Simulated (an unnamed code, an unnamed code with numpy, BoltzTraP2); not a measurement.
## ZrC (invented, zincblende type): Seebeck coefficient, 300 K against p-type doping, fitted and tested on a withheld row

System: ZrC (invented, zincblende type), 1 Zr and 1 C in the cell, space group F-43m. Cell as run: a = 3.600, b = 3.600, c = 3.600 Å, angles 60.0, 60.0, 60.0°, 2 atoms. From the study “Band extrema and thermoelectric coefficients of ZrC (invented, zincblende type)”.

Method: DFT PBE, scalar-relativistic, plane waves, PAW (unnamed code). Settings shared by all rows: cutoff 420 eV. Semilocal functionals usually give gaps that are too small, and light masses that are too light along with them. Spin–orbit coupling is left out, which can shift and split bands of the heavier elements. The structure was built on a prototype and is not known to exist; its stability against other structures was not tested.

Boltzmann transport in rigid bands with a constant relaxation time, without phonon drag. Mean of the diagonal.

Computed values, one withheld:

| p-type doping (cm⁻³) | Seebeck coefficient, 300 K (μV/K) |
| --- | --- |
| 1.000e17 | 414.7 |
| 1.000e18 | 772.9 |
| 3.000e18 | 688.9 |
| 1.000e19 | 586.5 |
| 3.000e19 | 492.1 |
| 1.000e20 | ? |
| 3.000e20 | 295.2 |
| 1.000e21 | 193.1 |

**Question.** What Seebeck coefficient, 300 K should the row at p-type doping = 1.000e20 cm⁻³ hold? Fit a suitable law to the other rows.

**Law.** For a non-degenerate semiconductor the Seebeck coefficient moves by (k/e) ln 10 = 198 μV/K for each decade of carriers, a straight line in log10 n. Only rows with |S| over 200 μV/K (a picked bound, near the onset of degeneracy) and past any maximum of |S| are used. In symbols, S = c0 + c1 log10 n, with Seebeck coefficient, 300 K in μV/K.

**Fit.** Least squares on 4 rows: the means are 19.3578 for log10 n and 515.675 for the value; the sums about the means are Sxx = 2.17065 and Sxy = -427.484. So c1 = Sxy/Sxx = -196.938 and c0 = 515.675 − c1 × 19.3578 = 4327.96.

```csv
p-type doping (cm⁻³),log10 n,computed,fit,computed − fit
3.000e18,18.477,688.9,689.14,-0.24
1.000e19,19,586.5,586.14,0.36
3.000e19,19.477,492.1,492.20,-0.10
3.000e20,20.477,295.2,295.26,-0.06
```

The slope is -197 μV/K a decade, 99 % of the non-degenerate 198.

**Prediction.** At p-type doping = 1.000e20 cm⁻³, log10 n = 20, so the law predicts 389.20 μV/K. The computed value is 388.8 μV/K, 0.40 below the prediction (0.1 % of it). The row lies between fitted rows, so this is an interpolation. The miss is 1.8 times the rms residual of the fit, 0.22.

Wall times in the study that this comes from, which may hold more runs than are used here (unnamed code, PBE, ZrC, 2 atoms, cutoff 420 eV), all on 2 threads of Arm Neoverse V2, shared host:

| run | k-mesh | dense mesh | runs | wall time |
| --- | --- | --- | --- | --- |
| SCF | 6×6×6 | – | 1 | 0.52 s |
| cell relaxation | 6×6×6 | – | 1 | 3.4 s |
| cell relaxation | 12×12×12 | – | 2 | 3.1 to 6 s each |
| SCF, dense-mesh levels and bands, from a saved state | 12×12×12 | 22×22×22 | 1 | 6.4 s |
| SCF and states at listed k-points, from a saved state | 12×12×12 | – | 3 | 2.5 to 4.6 s each |

[Launcher and loader lines and one remark on files are left out of these logs.]

[Logs are printed without paths, hosts, clocks, repeated set-up lines and the standing remarks that a program may print on its own settings, such as how far it seeks lower states.]

[Hosts, paths, dates, database ids (printed as entryN), source tags and the programs' standing remarks are cut or masked in the printed files.]
